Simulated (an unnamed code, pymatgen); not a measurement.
## An unknown phase: cell and symmetry from its lines

The list is the powder pattern of one crystalline phase, taken with neutrons of λ = 1.1545 Å. It contains Sb, Co and Mg.

Simulated with pymatgen: kinematic powder neutron diffraction, constant wavelength, bound coherent scattering lengths of natural elements, Lorentz factor 1/(sin² θ cos θ), nuclear scattering alone; no thermal factor. Listed are lines of intensity 1 or more between 1° and 60°.

2θ in degrees (relative intensity): 16.721 (4.6), 22.014 (40), 24.345 (100), 25.341 (39), 31.330 (70), 33.507 (30), 35.134 (31), 35.717 (2.1), 40.069 (79), 44.174 (30), 44.897 (36), 47.321 (3.1), 47.779 (36), 49.885 (1.6), 50.545 (17), 51.178 (14), 51.723 (25), 52.255 (21), 56.358 (13), 57.167 (24), 57.854 (4.5), 58.252 (13)

**Task.** Index the lines, give the cell and say what the absences tell of the space group.

A cell with tetragonal axes accounts for every line: 1/d² = (h² + k²)/a² + l²/c². Least squares over the listed lines gives 1/a² = 0.054698 and 1/c² = 0.008748 Å⁻².

```
2θ (°)  1/d² obs  hkl  1/d² calc
16.721   0.06345  101    0.06345
22.014   0.10940  110    0.10940
24.345   0.13343  103    0.13343
25.341   0.14439  112    0.14439
31.330   0.21880  200    0.21879
33.507   0.24936  114    0.24936
35.134   0.27338  105    0.27339
35.717   0.28223  211    0.28224
40.069   0.35222  213    0.35222
44.174   0.42431  116    0.42431
44.897   0.43759  220    0.43759
47.321   0.48333  107    0.48333
47.779   0.49218  215    0.49218
49.885   0.53370  206    0.53370
50.545   0.54698  310    0.54698
51.178   0.55984  008    0.55984
51.723   0.57100  303    0.57101
52.255   0.58198  312    0.58197
56.358   0.66923  118    0.66924
57.167   0.68695  314    0.68694
57.854   0.70213  217    0.70212
58.252   0.71097  305    0.71097
```

Cell: a = 4.2758 Å, c = 10.6920 Å; volume 195.5 Å³.

All indices obey h+k+l=2n, so the lattice is body-centred (I). The space group sets no further condition on zones or rows. Absences alone leave I4, I-4, I4/m, I422, I4mm, I-4m2, I-42m and I4/mmm; intensities must choose among them. The listed lines don't settle it: they also obey conditions that the true group lacks (for one, 00l: l=4n), since the lines that break them are weak, overlapped or out of range. Groups such as I4_1 and I4_122, each with conditions of its own, can't be excluded from this list.

The lines alone don't give the cell's content. In the model, 2 formula units of MgCo2Sb2 fill the cell, 19.5 Å³ a site, density 6.55 g/cm³.

The structure behind the pattern is MgCo2Sb2 in I4/mmm (no. 139):

```csv
site,atom,x,y,z
4e,Sb,0,0,0.3675
4d,Co,1/2,0,1/4
2a,Mg,0,0,0
```

The structure is made up (other elements in a known structure type) and was relaxed with DFT (PBE) in that symmetry; it need not be stable.

Wall times of the underlying runs (MgCo2Sb2), all on 4 threads of Arm Neoverse V2, shared host:

| program | run | level | atoms | k-mesh | cutoff | wall time |
| --- | --- | --- | --- | --- | --- | --- |
| pymatgen | neutron powder pattern | – | – | – | – | 1.1 s |
| unnamed code | cell relaxation | PBE, spin-polarised | 5 | 9×9×9 | 420 eV | 81 s |

[Logs are printed without paths, hosts, clocks, repeated set-up lines and the standing remarks that a program may print on its own settings, such as how far it seeks lower states.]

[A formula made up here can match a known compound.]
